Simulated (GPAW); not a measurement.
**RhI3 monolayer in an electric field**

Wanted: the out-of-plane polarisability of RhI3 monolayer.

Main program and level: GPAW 26.7.0; GPAW, PAW setups; layer in a repeated cell with vacuum, relaxation of atoms and in-plane cell, in the first sound run; inputs show where later runs differ.

Most raw output is cut from this account.

## (1) The starting structure

The cell holds 8 atoms: 6 I and 2 Rh. Its edges and angles: a = 6.976 Å, b = 6.976 Å, c = 21.181 Å, α = 90.0°, β = 90.0°, γ = 120.0°. Vacuum lies along c.

## (2) Relaxation

Forces are removed first; all later runs use this geometry.

Input file run.py:

```python
import json
import numpy as np
from ase import Atoms
from ase.filters import FrechetCellFilter
from ase.optimize import BFGS
from gpaw import GPAW, PW

slab = Atoms(
    ['I', 'I', 'I', 'Rh', 'Rh', 'I', 'I', 'I'],
    positions=[
        [4.46496, 0.00000, 9.00000],
        [-2.23248, 3.86677, 9.00000],
        [1.25577, 2.17506, 9.00000],
        [-0.00000, 4.02788, 10.59064],
        [3.48825, 2.01394, 10.59064],
        [2.51154, 0.00000, 12.18128],
        [-1.25577, 2.17506, 12.18128],
        [2.23248, 3.86677, 12.18128]],
    cell=[[6.9765, 0.0, 0.0], [-3.48825, 6.04183, 0.0], [0.0, 0.0, 21.1813]],
    pbc=[True, True, True])

slab.calc = GPAW(mode=PW(600), xc='PBE', kpts={'size': (6, 6, 1), 'gamma': True},
                 occupations={'name': 'fermi-dirac', 'width': 0.05}, nbands='160%',
                 convergence={'density': 1e-05}, maxiter=200,
                 symmetry={'tolerance': 1e-3}, txt='slab.txt')
result = {}
# The in-plane cell is free; stress needs a cell that repeats along all three vectors
path = []
opt = BFGS(FrechetCellFilter(slab, mask=[1, 1, 0, 0, 0, 1]), maxstep=0.2)
opt.attach(lambda: path.append((slab.get_potential_energy(), slab.positions.tolist(), slab.get_forces().tolist())))
result['relaxed'] = bool(opt.run(fmax=0.02, steps=45))
result['path'] = path
result['cell'] = slab.cell.tolist()
print('in-plane lattice', slab.cell.cellpar().round(4)[[0, 1, 5]])
energy = slab.get_potential_energy()
fermi = slab.calc.get_fermi_level()
v = slab.calc.get_electrostatic_potential().mean((0, 1)) - fermi
n = slab.calc.get_pseudo_density().mean((0, 1))
L = slab.cell[2, 2]
z = np.arange(len(v)) * L / len(v)
low, high = slab.positions[:, 2].min(), slab.positions[:, 2].max()
below, above = np.interp([low - 6.8, high + 6.8], z, v)
slopes = [np.interp(x, z, np.gradient(v, z)) for x in (low - 6.8, high + 6.8)]
eps = np.array([[slab.calc.get_eigenvalues(k, s) for k in range(len(slab.calc.get_ibz_k_points()))]
                for s in range(slab.calc.get_number_of_spins())]) - fermi
top, bottom = eps[eps < 0].max(), eps[eps > 0].min()
dipole = slab.get_dipole_moment()[2]
print(f'energy {energy:.4f} eV, Fermi level {fermi:.4f} eV, dipole {dipole:.5f} e A')
print(f'potential 6.8 A off the faces, from the Fermi level: lower {below:.4f} eV, upper {above:.4f} eV')
print(f'slope of the potential there: lower {slopes[0]:.5f}, upper {slopes[1]:.5f} eV/A')
print(f'nearest levels on the mesh: {top:.4f} and {bottom:.4f} eV')
print('magnetic moment', round(slab.get_magnetic_moment(), 3))
result.update(energy=energy, fermi=fermi, dipole=dipole, below=below, above=above, slopes=slopes, edges=[top, bottom],
              z=z.tolist(), v=v.tolist(), n=n.tolist(), positions=slab.positions.tolist(),
              forces=slab.get_forces(apply_constraint=False).tolist(), moments=slab.get_magnetic_moments().tolist())
json.dump(result, open('result.json', 'w'))
```

Run with:

```
> OMP_NUM_THREADS=1 OPENBLAS_NUM_THREADS=1 python run.py
```

It took 35 min on 1 thread of Arm Neoverse V1, shared host; peak memory 1.2 GiB.

This step gave:

| Property | Result |
| --- | --- |
| dipole along the normal | -1.69e-4 e·Å |
| levels nearest the Fermi level on the mesh | -0.6182, 0.6303 eV from the Fermi level |

Table of electrostatic potential energy of an electron (without an applied field's), less the Fermi level, planar mean by z:

| z (Å) | electrostatic potential energy of an electron (without an applied field's), less the Fermi level, planar mean (eV) |
| --- | --- |
| 0.0 | 4.98 |
| 0.5 | 4.98 |
| 1.0 | 4.98 |
| 1.5 | 4.98 |
| 2.0 | 4.98 |
| 2.5 | 4.98 |
| 3.0 | 4.98 |
| 3.5 | 4.98 |
| 4.0 | 4.98 |
| 4.5 | 4.98 |
| 5.0 | 4.98 |
| 5.5 | 4.97 |
| 6.0 | 4.97 |
| 6.5 | 4.94 |
| 7.0 | 4.84 |
| 7.5 | 4.41 |
| 8.0 | 2.57 |
| 8.5 | -4.31 |
| 9.0 | -15.5 |
| 9.5 | -8.78 |
| 10.0 | -2.65 |
| 10.5 | -5.23 |
| 11.0 | -3.27 |
| 11.5 | -5.14 |
| 12.0 | -15.3 |
| 12.5 | -8.80 |
| 13.0 | 0.963 |
| 13.5 | 4.02 |
| 14.0 | 4.75 |
| 14.5 | 4.92 |
| 15.0 | 4.96 |
| 15.5 | 4.97 |
| 16.0 | 4.98 |
| 16.5 | 4.98 |
| 17.0 | 4.98 |
| 17.5 | 4.98 |
| 18.0 | 4.98 |
| 18.5 | 4.98 |
| 19.0 | 4.98 |
| 19.5 | 4.98 |
| 20.0 | 4.98 |
| 20.5 | 4.98 |
| 21.0 | 4.98 |

Table of pseudo valence density, planar mean by z:

```csv
z (Å),"pseudo valence density, planar mean (e/Å³)"
5.5,8.3e-5
6.0,3.4e-4
6.5,0.00145
7.0,0.00629
7.5,0.0272
8.0,0.106
8.5,0.261
9.0,0.142
9.5,0.313
10.0,0.349
10.5,0.787
11.0,0.460
11.5,0.336
12.0,0.162
12.5,0.259
13.0,0.161
13.5,0.0455
14.0,0.0107
14.5,0.00245
15.0,5.7e-4
15.5,1.4e-4
16.0,3.4e-5
```

The relaxation lowered the energy of the cell by 0.123 eV (energies extrapolated to zero smearing; the optimiser's log prints free energies). The largest force left on a free atom is 0.0051 eV/Å.

## (3) Plane waves, PBE

The work function is the vacuum plateau of the electrostatic potential less the Fermi level; a dipole layer lets the two faces have plateaus of their own.

This step: GPAW, PAW setups; slab in vacuum (GPAW 26.7.0).

The cell differs from the one that the last finished run ended in (c 21.181 → 21.031 Å).

Input file run.py:

```python
import json
import numpy as np
from ase import Atoms
from gpaw import GPAW, PW

slab = Atoms(
    ['I', 'I', 'I', 'Rh', 'Rh', 'I', 'I', 'I'],
    positions=[
        [4.45957, -0.00000, 9.00000],
        [-2.22979, 3.86211, 9.00000],
        [1.24331, 2.15349, 9.00000],
        [0.00000, 4.01039, 10.51545],
        [3.47310, 2.00519, 10.51545],
        [2.48663, 0.00000, 12.03089],
        [-1.24331, 2.15349, 12.03089],
        [2.22979, 3.86211, 12.03089]],
    cell=[[6.9462, 0.0, 0.0], [-3.4731, 6.01559, 0.0], [0.0, 0.0, 21.0309]],
    pbc=[True, True, False])

slab.calc = GPAW(mode=PW(400), xc='PBE', kpts={'size': (6, 6, 1), 'gamma': True},
                 occupations={'name': 'fermi-dirac', 'width': 0.05}, nbands='160%',
                 convergence={'density': 1e-05}, maxiter=200,
                 poissonsolver={'dipolelayer': 'xy'},
                 symmetry={'tolerance': 1e-3}, txt='slab.txt')
result = {}
energy = slab.get_potential_energy()
fermi = slab.calc.get_fermi_level()
v = slab.calc.get_electrostatic_potential().mean((0, 1)) - fermi
n = slab.calc.get_pseudo_density().mean((0, 1))
L = slab.cell[2, 2]
z = np.arange(len(v)) * L / len(v)
low, high = slab.positions[:, 2].min(), slab.positions[:, 2].max()
below, above = np.interp([low - 6.8, high + 6.8], z, v)
slopes = [np.interp(x, z, np.gradient(v, z)) for x in (low - 6.8, high + 6.8)]
eps = np.array([[slab.calc.get_eigenvalues(k, s) for k in range(len(slab.calc.get_ibz_k_points()))]
                for s in range(slab.calc.get_number_of_spins())]) - fermi
top, bottom = eps[eps < 0].max(), eps[eps > 0].min()
dipole = slab.get_dipole_moment()[2]
print(f'energy {energy:.4f} eV, Fermi level {fermi:.4f} eV, dipole {dipole:.5f} e A')
print(f'potential 6.8 A off the faces, from the Fermi level: lower {below:.4f} eV, upper {above:.4f} eV')
print(f'slope of the potential there: lower {slopes[0]:.5f}, upper {slopes[1]:.5f} eV/A')
print(f'nearest levels on the mesh: {top:.4f} and {bottom:.4f} eV')
print('magnetic moment', round(slab.get_magnetic_moment(), 3))
result.update(energy=energy, fermi=fermi, dipole=dipole, below=below, above=above, slopes=slopes, edges=[top, bottom],
              z=z.tolist(), v=v.tolist(), n=n.tolist(), positions=slab.positions.tolist(),
              forces=slab.get_forces(apply_constraint=False).tolist(), moments=slab.get_magnetic_moments().tolist())
json.dump(result, open('result.json', 'w'))
```

The job ended after 4 min (1 thread; peak memory 0.48 GiB).

Numbers from this step:

```yaml
dipole_along_the_normal: 2.38e-4 e·Å
levels_nearest_the_fermi_level_on_the_mesh: -0.6184, 0.6307 eV from the Fermi level
upper_work_function: 4.977 eV
lower_work_function: 4.975 eV
upper_ionisation_energy: 5.595 eV
```

Table of electrostatic potential energy of an electron (without an applied field's), less the Fermi level, planar mean by z:

```
z (Å)  electrostatic potential energy of an electron (without an applied field's), less the Fermi level, planar mean (eV)
  0.0                                                                                                                4.98
  0.5                                                                                                                4.98
  1.0                                                                                                                4.98
  1.5                                                                                                                4.98
  2.0                                                                                                                4.98
  2.5                                                                                                                4.98
  3.0                                                                                                                4.98
  3.5                                                                                                                4.98
  4.0                                                                                                                4.98
  4.5                                                                                                                4.98
  5.0                                                                                                                4.97
  5.5                                                                                                                4.97
  6.0                                                                                                                4.97
  6.5                                                                                                                4.94
  7.0                                                                                                                4.81
  7.5                                                                                                                4.27
  8.0                                                                                                                1.98
  8.5                                                                                                               -6.08
  9.0                                                                                                               -15.8
  9.5                                                                                                               -7.14
 10.0                                                                                                               -2.78
 10.5                                                                                                               -5.36
 11.0                                                                                                               -2.91
 11.5                                                                                                               -6.49
 12.0                                                                                                               -15.7
 12.5                                                                                                               -6.87
 13.0                                                                                                                1.72
 13.5                                                                                                                4.20
 14.0                                                                                                                4.79
 14.5                                                                                                                4.93
 15.0                                                                                                                4.97
 15.5                                                                                                                4.97
 16.0                                                                                                                4.98
 16.5                                                                                                                4.98
 17.0                                                                                                                4.98
 17.5                                                                                                                4.98
 18.0                                                                                                                4.98
 18.5                                                                                                                4.98
 19.0                                                                                                                4.98
 19.5                                                                                                                4.98
 20.0                                                                                                                4.98
 20.5                                                                                                                4.98
```

Pseudo valence density, planar mean against z:

```
z (Å)  pseudo valence density, planar mean (e/Å³)
 0.00                                      1.1e-6
 0.64                                     -1.1e-6
 1.07                                     -1.1e-6
 1.72                                      1.2e-6
 2.15                                      1.2e-6
 2.79                                     -1.2e-6
 3.43                                      1.7e-6
 3.86                                      2.4e-6
 4.51                                      4.6e-6
 5.15                                      3.9e-5
 5.58                                      1.3e-4
 6.22                                      8.0e-4
 6.65                                     0.00276
 7.30                                      0.0182
 7.94                                       0.108
 8.37                                       0.252
 9.01                                       0.137
 9.66                                       0.337
10.09                                       0.428
10.73                                       0.683
11.16                                       0.330
11.80                                       0.225
12.45                                       0.268
12.88                                       0.178
13.52                                      0.0338
14.16                                     0.00517
14.59                                     0.00149
15.24                                      2.3e-4
15.67                                      6.7e-5
16.31                                      1.3e-5
16.95                                           0
17.38                                           0
18.03                                      1.4e-6
18.67                                     -1.2e-6
19.10                                     -1.1e-6
19.74                                      1.1e-6
20.17                                      1.1e-6
20.82                                     -1.1e-6
```

The layer is gapped, so the Fermi level lies somewhere inside the gap, set by smearing and numerics, and these work functions are no property of the material; the band edges below the vacuum level are. The potential is flat to 3.1e-5 eV/Å where it is read, so the vacuum is wide enough.

## (4) In a field

A uniform field along the normal polarises the slab; the atoms stay fixed, so this is the electronic response alone.

run.py: that of step 3 with these lines changed.

```diff
@@ -4,2 +4,3 @@
 from gpaw import GPAW, PW
+from gpaw.external import ConstantElectricField
 
@@ -23,2 +24,3 @@
                  poissonsolver={'dipolelayer': 'xy'},
+                 external=ConstantElectricField(-0.2, [0, 0, 1]),
                  symmetry={'tolerance': 1e-3}, txt='slab.txt')
```

Wall time 12 min (1 thread); peak memory 0.76 GiB.

This step gave:

| Property | Result |
| --- | --- |
| dipole along the normal | -0.2458 e·Å |
| levels nearest the Fermi level on the mesh | -0.6181, 0.6304 eV from the Fermi level |
| potential below the slab, the applied field's own ramp left out | 4.447 eV from the Fermi level |
| potential above the slab, the applied field's own ramp left out | 5.511 eV from the Fermi level |

Electrostatic potential energy of an electron (without an applied field's), less the Fermi level, planar mean against z:

z (Å), electrostatic potential energy of an electron (without an applied field's), less the Fermi level, planar mean (eV) and a bar from the least value:
```
      0.0        5.0 #############################
      0.5        4.4 #############################
      1.0        4.4 #############################
      1.5        4.4 #############################
      2.0        4.4 #############################
      2.5        4.4 #############################
      3.0        4.4 #############################
      3.5        4.4 #############################
      4.0        4.4 #############################
      4.5        4.4 #############################
      5.0        4.4 #############################
      5.5        4.4 #############################
      6.0        4.4 #############################
      6.5        4.4 ############################
      7.0        4.3 ############################
      7.5        3.8 ############################
      8.0        1.5 ########################
      8.5       -6.5 #############
      9.0      -16.1 
      9.5       -7.3 ############
     10.0       -2.9 ##################
     10.5       -5.4 ###############
     11.0       -2.8 ##################
     11.5       -6.3 ##############
     12.0      -15.5 #
     12.5       -6.5 #############
     13.0        2.2 #########################
     13.5        4.7 #############################
     14.0        5.3 ##############################
     14.5        5.5 ##############################
     15.0        5.5 ##############################
     15.5        5.5 ##############################
     16.0        5.5 ##############################
     16.5        5.5 ##############################
     17.0        5.5 ##############################
     17.5        5.5 ##############################
     18.0        5.5 ##############################
     18.5        5.5 ##############################
     19.0        5.5 ##############################
     19.5        5.5 ##############################
     20.0        5.5 ##############################
     20.5        5.5 ##############################
```

The dipole is now -0.246 e Å, against 2.4e-4 in the run without a field.

(Continued in part 2 of 2.)

[Logs are printed without paths, hosts, clocks, repeated set-up lines and the standing remarks that a program may print on its own settings, such as how far it seeks lower states.]

[Hosts, paths, dates, database ids (printed as entryN), source tags and the programs' standing remarks are cut or masked in the printed files.]
